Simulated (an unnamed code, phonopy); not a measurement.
## Ba2C (hypothetical): energy less the reference against volume, fitted and tested on a withheld row

System: Ba2C (hypothetical), 2 Ba and 1 C in the cell, space group Fm-3m. From the study “Ba2C (hypothetical, Fm-3m): phonons against volume”.

Method: DFT PBE, scalar-relativistic, plane waves, PAW (unnamed code). Settings shared by all rows: cutoff 420 eV. Imaginary modes appear at V/V0 = 0.97, 0.985, 1, 1.015, 1.03 and 1.05, so too few stable volumes remain for a free-energy fit. The q-mesh is coarse, so only a few wavevectors were solved. In a metal soft modes also hang on the k-mesh and the smearing, which were not converged here.

Computed values, one withheld:

```csv
volume (Å³/atom),energy less the reference (meV/atom)
28.148,2.881
28.584,0.706
29.019,0.000
29.454,0.655
29.889,2.570
30.47,?
```

Q: Fit the rows given and predict the energy less the reference at volume = 30.47 Å³/atom.

**Law.** Energy against volume follows the Birch–Murnaghan form, which is a polynomial in the Eulerian strain: second order (which fixes B′ at 4), a parabola in t = (V/29.454)^(−2/3) − 1. In symbols, E = c0 + c1 t + c2 t², with energy less the reference in meV/atom.

**Fit.** Least squares on 5 rows gives c0 = 0.6549, c1 = -132.069 and c2 = 6664.92.

```csv
volume (Å³/atom),t,computed,fit,computed − fit
28.148,0.030697,2.881,2.8813,-0.0003
28.584,0.02019,0.706,0.7052,0.0008
29.019,0.0099687,0.000,0.0007,-0.0007
29.454,0,0.655,0.6549,0.0001
29.889,-0.0097263,2.570,2.5699,0.0001
```

The slope vanishes at t = 0.009908, so the minimum lies at V = 29.454 × (1 + t)^(−3/2) = 29.02 Å³/atom. There B = V d²E/dV² = (4/9)(1 + t)² (d²E/dt²) / V = 33.4 GPa.

**Prediction.** At volume = 30.47 Å³/atom, t = -0.022355, so the law predicts 6.9380 meV/atom. The computed value is 6.919 meV/atom, 0.0190 below the prediction. The row lies beyond the fitted rows, so this is an extrapolation. The miss is 40 times the rms residual of the fit, 0.0005.

Measured cost of this study's runs, whether or not they are used above (unnamed code, PBE, Ba2C, 3 atoms, cutoff 420 eV), all on 4 threads of Intel Xeon Platinum 8488C (Sapphire Rapids), shared host:

| run | k-mesh | q-mesh | runs | wall time |
| --- | --- | --- | --- | --- |
| SCF | 4×4×4 | – | 1 | 4 s |
| cell relaxation | 10×10×10 | – | 3 | 2.5 to 8.6 s each |
| DFPT phonons | 10×10×10 | 2×2×2 | 6 | 49 to 58 s each |
| SCF | 10×10×10 | – | 5 | 1.1 to 1.2 s each |

[Logs are printed without paths, hosts, clocks, repeated set-up lines and the standing remarks that a program may print on its own settings, such as how far it seeks lower states.]

[Hosts, paths, dates, database ids (printed as entryN), source tags and the programs' standing remarks are cut or masked in the printed files.]

[A step with changed settings may run another functional than the one named; its input shows which.]
